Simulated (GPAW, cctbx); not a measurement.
## How far are the atoms of RbCaH3 from free atoms?

Question: by how much does bonding change the X-ray structure factors of RbCaH3, and what does a routine refinement make of it?

The structure was built from the perovskite structure type, with a starting volume within about 10 % of a database entry's, and then relaxed; it need not be the stable form. All numbers below are calculated.

### 1. Find the equilibrium geometry

The density hangs on the geometry, so cell and atoms are relaxed first, with the symmetry held. The cutoff is set higher than for the density because stress converges slowly with plane waves.

Settings: GPAW 26.7.0, PBE, 670 eV, 4×4×4 k-points, Fermi–Dirac width 0.1 eV, BFGS to 0.03 eV/Å.

```text
cell
1.0
     4.741916828    0.000000000    0.000000000
     0.000000000    4.741916828    0.000000000
     0.000000000    0.000000000    4.741916828
Rb Ca H
1 1 3
Direct
0.000000000 0.000000000 0.000000000
0.500000000 0.500000000 0.500000000
0.000000000 0.500000000 0.500000000
0.500000000 0.000000000 0.500000000
0.500000000 0.500000000 0.000000000
```

```console
$ OMP_NUM_THREADS=1 mpirun -n 4 gpaw python run.py > gpaw.log
```

```text
BFGS:    0      -14.904084        0.327586
BFGS:    1      -14.908487        0.321430
BFGS:    2      -15.001439        0.099977
BFGS:    3      -15.009008        0.012097
cell  4.5356 4.5356 4.5356  90.00 90.00 90.00
volume 93.306 A^3, largest force 0.000 eV/A, largest stress 0.10 GPa
```

The cell moved far, while the k-mesh and basis were chosen for the start, so the final shape may be somewhat biased.

After 3 steps the volume has changed by -12.5 % and the energy by -0.105 eV; the largest stress left is 0.10 GPa. It took 50 s on 4 cores of Arm Neoverse V1 (shared host), peak memory 0.76 GiB.

Relaxed structure: Pm-3m (no. 221), a = 4.5356 Å, b = 4.5356 Å, c = 4.5356 Å, α = 90.00°, β = 90.00°, γ = 90.00°.

| atom | mult. | x | y | z |
| --- | --- | --- | --- | --- |
| Rb1 | 1 | 0 | 0 | 0 |
| Ca1 | 1 | 1/2 | 1/2 | 1/2 |
| H1 | 3 | 0 | 1/2 | 1/2 |

### 2. Density and charge transfer

X-rays see the whole electron density, so the PAW density is rebuilt with its core regions. Subtracting spherical free atoms from the same code cancels the cores and leaves the deformation density Δρ, the part due to bonding.

Settings: PBE, 550 eV, 5×5×5 k-points, Fermi–Dirac width 0.1 eV; primitive cell of 5 atoms.

```console
$ OMP_NUM_THREADS=1 mpirun -n 4 gpaw python run.py > gpaw.log
```

```text
|iter:   1|       0s |  -16.647779 | +0.02 |       |
|iter:   2|       1s |  -16.426870 | -1.61 | -0.92 |
|iter:   3|       2s |  -14.963190 | -0.87 | -0.95 |
...
|iter:   7|       4s |  -14.993963c| -5.41 | -3.26 |
|iter:   8|       5s |  -14.993966c| -6.54 | -3.80 |
|iter:   9|       6s |  -14.993966c| -7.65c| -4.68c|
```

```text
grid (50, 50, 50)  electrons 60.000  moved by bonding 1.025 e
deformation density beyond 0.5 A of the nuclei: max 0.130, min -0.037 e/A^3
atom        x       y       z   Voronoi charge  moment
Rb1    0.0000  0.0000  0.0000      0.299       0.00
Ca2    0.5000  0.5000  0.5000      0.122       0.00
H 3    0.0000  0.5000  0.5000     -0.141       0.00
H 4    0.5000  0.0000  0.5000     -0.141       0.00
H 5    0.5000  0.5000  0.0000     -0.141       0.00
mean inner potential of superposed free atoms 11.510 V
total magnetic moment 0.000 muB
```

Deformation density in a plane through the shortest contact of the Ca atom at the origin, in 0.01 e/Å³ (clipped at ±99); x from -1.6 to 3.9 Å, y from 2.4 down to -2.4 Å:

```text
 -1   0   3  12   .   .   9   2  -1  -1  -2  -2  -2  -1   1   7
 -1   0   3  10   .   .   8   2  -1  -1  -2  -2  -2  -1   1   6
 -2  -1   0   4   9   8   3   0  -1  -2  -1  -1  -1  -1  -1   2
 -1  -2  -2   0   3   2  -1  -2  -2  -1   0   0  -1  -2  -2  -1
  1  -2  -3  -1   4   3  -2  -3  -1   2   4   4   2  -1  -2  -2
  6   1   0   4   .   1   3   0   2   7  15   .   9   3   0   2
  9   3   4   9   .   .  10   3   4  11   .   .  14   5   3   9
  6   1   0   4   .   1   3   0   2   7  15   .   9   3   0   2
  1  -2  -3  -1   4   3  -2  -3  -1   2   4   4   2  -1  -2  -2
 -1  -2  -2   0   3   2  -1  -2  -2  -1   0   0  -1  -2  -2  -1
 -2  -1   0   4   9   8   3   0  -1  -2  -1  -1  -1  -1  -1   2
 -1   0   3  10   .   .   8   2  -1  -1  -2  -2  -2  -1   1   6
 -1   0   3  12   .   .   9   2  -1  -1  -2  -2  -2  -1   1   7
```

Atoms in or within 0.15 Å of the plane: Ca (0.0, 0.0), H (2.3, 0.0), H (0.0, 2.3), H (0.0, -2.3) Å. Dots mark points within about 0.45 Å of a nucleus; large values next to them are atomic features.

H gains most (-0.14 e) and Rb loses most (+0.30 e), as electronegativity suggests. Such charges fall far short of formal ones, since overlapping free atoms already put density on their neighbours. Along the shortest contact from the Ca atom at the map's origin, Ca–H at 2.27 Å, Δρ is +0.03 e/Å³ at the midpoint; the highest value on the line, +0.15, lies at the edge of the range, 0.5 Å from H, and is an atomic rather than a bond feature: little sits at the middle, as in a polar contact, whose build-up shifts to the more electronegative atom. At the midpoints of other shortest contacts it is -0.01 (Rb–H, 3.21 Å) and -0.02 (H–H, 3.21 Å) e/Å³. Point values carry grid noise of about 0.01 e/Å³. The run needed 9 iterations, 13 s.

### 3. From the density to structure factors

The Fourier components of Δρ, added to those of the free atoms, give the static X-ray structure factors; the Mott–Bethe relation turns them into the Fourier components V of the potential that fast electrons feel.

```text
static structure factors of the conventional cell: F in electrons, V (Mott-Bethe) in volts
   h  k  l      d  |F| table  |F| free   |F| DFT   change   |V| free  |V| DFT  change %
   0  1  0  4.5356    15.655    15.715    15.343   -0.372     0.288    0.664    130.6
   0  1  1  3.2072    46.265    46.400    46.197   -0.203     4.851    4.953      2.1
   1  1  1  2.6186    17.012    16.626    17.337    0.711     1.136    0.897    -21.1
   0  2  0  2.2678    43.716    43.337    44.084    0.748     4.210    4.021     -4.5
   0  2  1  2.0284    13.796    13.927    13.705   -0.222     0.419    0.464     10.7
   1  2  1  1.8517    38.373    38.503    38.406   -0.097     2.947    2.963      0.6
   0  2  2  1.6036    37.087    36.793    37.024    0.232     2.932    2.902     -1.0
   1  2  2  1.5119    12.790    12.873    12.834   -0.039     0.351    0.355      1.2
   0  3  0  1.5119    12.790    12.873    12.714   -0.158     0.351    0.369      5.1
   0  3  1  1.4343    33.847    33.945    33.918   -0.027     2.229    2.232      0.1
   1  3  1  1.3675    13.346    13.081    13.224    0.142     0.636    0.623     -2.1
   2  2  2  1.3093    33.039    32.822    32.907    0.086     2.289    2.282     -0.3
   0  3  2  1.2579    12.127    12.166    12.125   -0.041     0.298    0.301      1.1
   1  3  2  1.2122    30.857    30.921    30.855   -0.066     1.810    1.815      0.3
```

The largest X-ray change is +0.75 e on 020, 1.7 % of |F|. For electrons V goes as (Z − F)/g², so a change of F counts against Z − F, which is small at low angle and wherever the atoms' terms cancel: |V| of 010 moves by +130.6 % (0.29 to 0.66 V) against -2.4 % in |F|. The tabulated Hartree–Fock atoms differ from the free DFT atoms by up to 0.39 e, so the choice of reference atom matters too.

### 4. What a spherical-atom refinement makes of it

Routine crystallography fits spherical atoms. To see the bias, intensities are simulated from tabulated atoms plus the DFT change ΔF, so that bonding alone can misfit (6042 reflections of the full sphere, merged to the counts below, to 0.4 Å, 1 % proportional noise plus counting noise, assumed isotropic U as listed, Δρ smeared by the mean U) and refined with cctbx over different ranges.

| range | data | R1 | GooF | U Rb1 (true 0.0041) | U Ca1 (true 0.005) | U H1 (true 0.0135) | largest shift (Å) | Δρ max, min (e/Å³) |
| --- | --- | --- | --- | --- | --- | --- | --- | --- |
| all data | 194 | 0.0029 | 1.68 | 0.0041 | 0.0050 | 0.0025 | 0.0000 | 0.23, -0.08 |
| low resolution, d > 0.84 | 32 | 0.0046 | 3.50 | 0.0040 | 0.0050 | 0.0001 | 0.0000 | 0.14, -0.05 |
| high order, d < 0.75 | 153 | 0.0019 | 0.95 | 0.0041 | 0.0050 | 0.0087 | 0.0000 | 0.12, -0.07 |
| occupancies free, d > 0.7 | 48 | 0.0015 | 1.06 | 0.0041 | 0.0052 | 0.0225 | 0.0000 | 0.03, -0.04 |

With all data GooF is 1.68, so the misfit of spherical atoms stands above the noise; the top residual peak lies 0.40 Å from H and 1.86 Å from Ca. No U is off by more than 3 s.u. at low resolution. Symmetry fixes every coordinate, so the shifts are zero by construction. With Rb1 held at 1 and the scale free, the other occupancies refine to Ca1 1.002(0.001) and H1 1.434(0.028), on sites that are all full: they absorb part of the misfit, and only ratios to the fixed site mean anything.

### 5. Answer

Bonding moves 1.02 e in the primitive cell of RbCaH3 and changes the structure factors of the conventional cell in the table above by at most 0.75 e (020, 1.7 %), and among reflections above 2 % of the strongest by up to 4.3 % (111). The shortest bond, Ca–H, has Δρ = +0.03 e/Å³ at its midpoint, low for a shared bond; with the charge transfer this is a polar contact. With all data GooF is 1.68, so the misfit of spherical atoms stands above the noise. Limits: static density, frozen cores, no spin–orbit coupling.

[Outputs are excerpts: Python notices, other lines and further rows are left out; steps that failed or that the build refused (PBEsol, TPSS) are not shown.]

[Logs are printed without paths, hosts, clocks, repeated set-up lines and the standing remarks that a program may print on its own settings, such as how far it seeks lower states.]
